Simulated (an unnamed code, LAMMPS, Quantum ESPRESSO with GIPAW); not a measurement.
# What 29Si, 17O and 11B NMR sees in a model amorphous boron-doped silica

The model is an amorphous boron-doped silica of 49 atoms, Si13B4O32, relaxed by DFT.

```
Si B O
1.0
     8.93585    0.17261    0.29478
     0.17261    8.88267   -0.29816
     0.29478   -0.29816    9.29522
Si B O
13 4 32
Direct
  0.94871 0.18000 0.54724
  0.72465 0.22797 0.07488
  0.76776 0.40789 0.36144
  0.43594 0.38034 0.51439
  0.41782 0.83896 0.19493
  0.73828 0.93382 0.23977
  0.28076 0.67008 0.42464
  0.25996 0.12982 0.37833
  0.20414 0.23928 0.07897
  0.86817 0.37533 0.81358
  0.45622 0.83156 0.67885
  0.96728 0.66912 0.29581
  0.56516 0.51027 0.77859
  0.70292 0.99554 0.54291
  0.46783 0.35843 0.00787
  0.00723 0.46719 0.04233
  0.31263 0.95082 0.94389
  0.82925 0.05419 0.59911
  0.79368 0.24796 0.91204
  0.30495 0.49786 0.47057
  0.68039 0.00675 0.39920
  0.54053 0.24015 0.06775
  0.54208 0.47501 0.94847
  0.34996 0.93578 0.79859
  0.04199 0.31569 0.05429
  0.74115 0.46650 0.72959
  0.98368 0.28764 0.68996
  0.03471 0.57471 0.14855
  0.33902 0.97494 0.30318
  0.77647 0.06595 0.13091
  0.31642 0.35916 0.00725
  0.83934 0.57389 0.38046
  0.10607 0.10010 0.47567
  0.34877 0.78298 0.54878
  0.10236 0.70477 0.40283
  0.37301 0.68378 0.26824
  0.38105 0.21075 0.47861
  0.76546 0.36576 0.18833
  0.22022 0.23868 0.25150
  0.35980 0.84339 0.03278
  0.22254 0.07274 0.99796
  0.45838 0.39965 0.68691
  0.52661 0.68409 0.74938
  0.94537 0.50418 0.91707
  0.88851 0.82748 0.25242
  0.87303 0.28257 0.43027
  0.60026 0.84069 0.17771
  0.59859 0.93043 0.63046
  0.59563 0.41340 0.42988
```

Atoms are numbered through the whole cell, in this order.

| atom | surroundings | further | mean bond (Å) | bridge angle (°) |
| --- | --- | --- | --- | --- |
| Si1 | Q4 | next 1 B, 3 Si | 1.638 | 142 |
| Si2 | Q4 | next 1 B, 3 Si | 1.633 | 138 |
| Si3 | Q4 | next 4 Si | 1.628 | 151 |
| Si4 | Q4 | next 4 Si | 1.628 | 144 |
| Si5 | Q4 | next 1 B, 3 Si | 1.630 | 143 |
| Si6 | Q4 | next 1 B, 3 Si | 1.628 | 145 |
| Si7 | Q4 | next 4 Si | 1.637 | 142 |
| Si8 | Q4 | next 4 Si | 1.628 | 148 |
| Si9 | Q4 | next 3 B, 1 Si | 1.622 | 137 |
| Si10 | Q4 | next 1 B, 3 Si | 1.639 | 130 |
| Si11 | Q4 | next 2 B, 2 Si | 1.632 | 154 |
| Si12 | Q4 | next 1 B, 3 Si | 1.636 | 144 |
| Si13 | Q4 | next 1 B, 3 Si | 1.629 | 137 |
| B14 | B[3] | next 3 Si | 1.375 | 145 |
| B15 | B[3] | next 3 Si | 1.371 | 126 |
| B16 | B[3] | next 3 Si | 1.376 | 131 |
| B17 | B[3] | next 3 Si | 1.373 | 143 |
| O18 | bridging B-O-Si | - | 1.515 | 134 |
| O19 | bridging Si-O-Si | - | 1.629 | 141 |
| O20 | bridging Si-O-Si | - | 1.628 | 141 |
| O21 | bridging B-O-Si | - | 1.500 | 142 |
| O22 | bridging B-O-Si | - | 1.517 | 122 |
| O23 | bridging B-O-Si | - | 1.506 | 128 |
| O24 | bridging B-O-Si | - | 1.501 | 141 |
| O25 | bridging B-O-Si | - | 1.499 | 127 |
| O26 | bridging Si-O-Si | - | 1.637 | 130 |
| O27 | bridging Si-O-Si | - | 1.636 | 130 |
| O28 | bridging B-O-Si | - | 1.499 | 146 |
| O29 | bridging Si-O-Si | - | 1.625 | 167 |
| O30 | bridging Si-O-Si | - | 1.628 | 147 |
| O31 | bridging B-O-Si | - | 1.495 | 127 |
| O32 | bridging Si-O-Si | - | 1.637 | 137 |
| O33 | bridging Si-O-Si | - | 1.636 | 144 |
| O34 | bridging Si-O-Si | - | 1.641 | 157 |
| O35 | bridging Si-O-Si | - | 1.641 | 144 |
| O36 | bridging Si-O-Si | - | 1.635 | 127 |
| O37 | bridging Si-O-Si | - | 1.627 | 137 |
| O38 | bridging Si-O-Si | - | 1.632 | 141 |
| O39 | bridging Si-O-Si | - | 1.622 | 143 |
| O40 | bridging B-O-Si | - | 1.502 | 137 |
| O41 | bridging B-O-Si | - | 1.495 | 150 |
| O42 | bridging Si-O-Si | - | 1.632 | 131 |
| O43 | bridging Si-O-Si | - | 1.621 | 161 |
| O44 | bridging B-O-Si | - | 1.512 | 121 |
| O45 | bridging Si-O-Si | - | 1.632 | 150 |
| O46 | bridging Si-O-Si | - | 1.625 | 161 |
| O47 | bridging Si-O-Si | - | 1.629 | 140 |
| O48 | bridging B-O-Si | - | 1.500 | 160 |
| O49 | bridging Si-O-Si | - | 1.628 | 166 |

Q: Estimate the NMR parameters of these atoms (PBE; GIPAW shieldings, PAW field gradients).

Reference lines, from the same functional and files: 29Si: δ = (307.6 − σ) / 1.246, zero at TMS, fitted to 11 measured sites in Al2Si2O5(OH)4, Al2SiO5, BaSiO3, Li2Si2O5, LiAlSi2O6, Mg3Si4O10(OH)2, Na2Si2O5, SiO2 and SrLi2SiO4 and others, with a scatter of 1.4 ppm (standard error over the points kept); 17O: δ = (263.5 − σ) / 1.182, zero at liquid water, fitted to 7 measured sites in Al2O3, Li2SO4·H2O, MgO, Na2Si2O5 and SiO2, with a scatter of 5.0 ppm (standard error over the points kept); 11B: δ = (94.1 − σ) / 0.982, zero at BF3·OEt2, fitted to 4 measured sites in BN, Ca(BH4)2, CaB2Si2O8 and Na2Al2B2O7, with a scatter of 0.19 ppm (standard error over the points kept). Those crystals were relaxed in atoms and cell by the unnamed code on the PAW set used for this model (soft_1). The σ that goes into the lines is σ_iso plus the shape term of a spherical sample, 6.6 ppm here. The silicon line rests on four-coordinate oxides alone. NaBH4 (an ordered model of a disordered phase, 8 ppm off the line) was left out of the boron fit. Of the shifts, some of 29Si (fitted from -108.5 to -68 ppm) lie beyond the fitted range, where the error can exceed the scatter.

σ_iso holds no macroscopic shape term. C_Q is for 17O and 11B.

| atom | σ_iso (ppm) | span (ppm) | δ_iso (ppm) | C_Q (MHz) | η_Q |
| --- | --- | --- | --- | --- | --- |
| Si1 | 431.1 | 33.4 | -104.4 | - | - |
| Si2 | 424.8 | 35.1 | -99.3 | - | - |
| Si3 | 441.1 | 16.4 | -112.4 | - | - |
| Si4 | 432.3 | 28.3 | -105.3 | - | - |
| Si5 | 431.8 | 37.4 | -105.0 | - | - |
| Si6 | 437.9 | 23.6 | -109.9 | - | - |
| Si7 | 431.7 | 15.3 | -104.9 | - | - |
| Si8 | 437.0 | 23.3 | -109.2 | - | - |
| Si9 | 429.8 | 19.9 | -103.4 | - | - |
| Si10 | 416.0 | 26.6 | -92.3 | - | - |
| Si11 | 447.2 | 14.1 | -117.3 | - | - |
| Si12 | 437.7 | 29.5 | -109.7 | - | - |
| Si13 | 428.7 | 17.3 | -102.5 | - | - |
| B14 | 77.9 | 11.3 | 9.8 | 2.39 | 0.12 |
| B15 | 72.9 | 8.5 | 14.9 | 2.51 | 0.10 |
| B16 | 73.7 | 12.2 | 14.1 | 2.63 | 0.10 |
| B17 | 77.6 | 13.2 | 10.1 | 2.38 | 0.10 |
| O18 | 172.1 | - | 71.8 | -6.36 | 0.42 |
| O19 | 202.4 | - | 46.2 | -6.25 | 0.33 |
| O20 | 204.0 | - | 44.8 | -6.05 | 0.25 |
| O21 | 174.1 | - | 70.1 | -6.57 | 0.71 |
| O22 | 167.6 | - | 75.6 | -5.26 | 0.07 |
| O23 | 185.1 | - | 60.8 | -6.16 | 0.81 |
| O24 | 185.1 | - | 60.8 | -6.46 | 0.33 |
| O25 | 166.7 | - | 76.4 | -6.09 | 0.66 |
| O26 | 200.1 | - | 48.1 | -5.55 | 0.33 |
| O27 | 207.2 | - | 42.1 | -5.84 | 0.43 |
| O28 | 189.0 | - | 57.5 | -6.91 | 0.62 |
| O29 | 207.1 | - | 42.1 | -6.85 | 0.07 |
| O30 | 219.1 | - | 32.0 | -6.48 | 0.21 |
| O31 | 162.2 | - | 80.1 | -5.02 | 0.17 |
| O32 | 211.7 | - | 38.3 | -6.18 | 0.28 |
| O33 | 215.0 | - | 35.5 | -6.62 | 0.21 |
| O34 | 209.5 | - | 40.1 | -7.05 | 0.07 |
| O35 | 217.2 | - | 33.6 | -6.81 | 0.15 |
| O36 | 200.1 | - | 48.1 | -5.50 | 0.42 |
| O37 | 215.4 | - | 35.1 | -6.06 | 0.24 |
| O38 | 194.0 | - | 53.2 | -6.05 | 0.44 |
| O39 | 202.9 | - | 45.7 | -5.88 | 0.18 |
| O40 | 182.7 | - | 62.8 | -6.38 | 0.58 |
| O41 | 196.3 | - | 51.3 | -6.89 | 0.65 |
| O42 | 200.0 | - | 48.1 | -5.48 | 0.40 |
| O43 | 215.3 | - | 35.3 | -6.73 | 0.09 |
| O44 | 162.7 | - | 79.7 | -5.34 | 0.41 |
| O45 | 216.5 | - | 34.2 | -6.67 | 0.12 |
| O46 | 207.8 | - | 41.6 | -6.72 | 0.07 |
| O47 | 207.0 | - | 42.2 | -6.11 | 0.29 |
| O48 | 188.8 | - | 57.6 | -7.22 | 0.42 |
| O49 | 210.1 | - | 39.6 | -6.82 | 0.11 |

Over the 13 sites of class Q4, δ_iso falls with the mean bridging angle, by 0.94 ppm for each degree (correlation -0.96). A cell this small, quenched at 20 K/ps, samples local units but gives no reliable shares of them. Strain and the lack of motion tend to raise the couplings of tetrahedral and modifier sites above measured ones. In tests on four oxide crystals this set-up gave field gradients 4 to 9 % above those of a second PAW code at oxygen, and 6 % below at Al in corundum. The response used a single k-point, (¼, ¼, ¼). In tests on three oxide cells of about 25 atoms that left errors of 1 to 3.5 ppm on Si and Al, under 1 ppm on B, Li and H and 5 to 12 ppm on O (r.m.s., against a shifted 2×2×2 mesh); other nuclei were not tested. Spans missed by up to 10 ppm on Si and Al and by tens of ppm on O, so none are given for anions.

Measured cost of this study's runs, whether or not they are used above (PBE, Si13B4O32, 49 atoms), on shared hosts:

| program | run | k-mesh | cutoff | hardware | wall time |
| --- | --- | --- | --- | --- | --- |
| unnamed code | SCF and fields at the nuclei | 2×2×2 | 420 eV | 4 threads of Arm Neoverse V1 | 43 s |

Each time is that of one step. Some steps read the files of earlier runs, which need not all be listed here.

[Logs are printed without paths, hosts, clocks, repeated set-up lines and the standing remarks that a program may print on its own settings, such as how far it seeks lower states.]

[Hosts, paths, dates, database ids (printed as entryN), source tags and the programs' standing remarks are cut or masked in the printed files.]

[Where a shifted k mesh is named, it is that of the shielding runs; field gradients and relaxations by the unnamed code can have run on the unshifted mesh.]

[This study's Quantum ESPRESSO runs used a patched development version (8.0dev).]
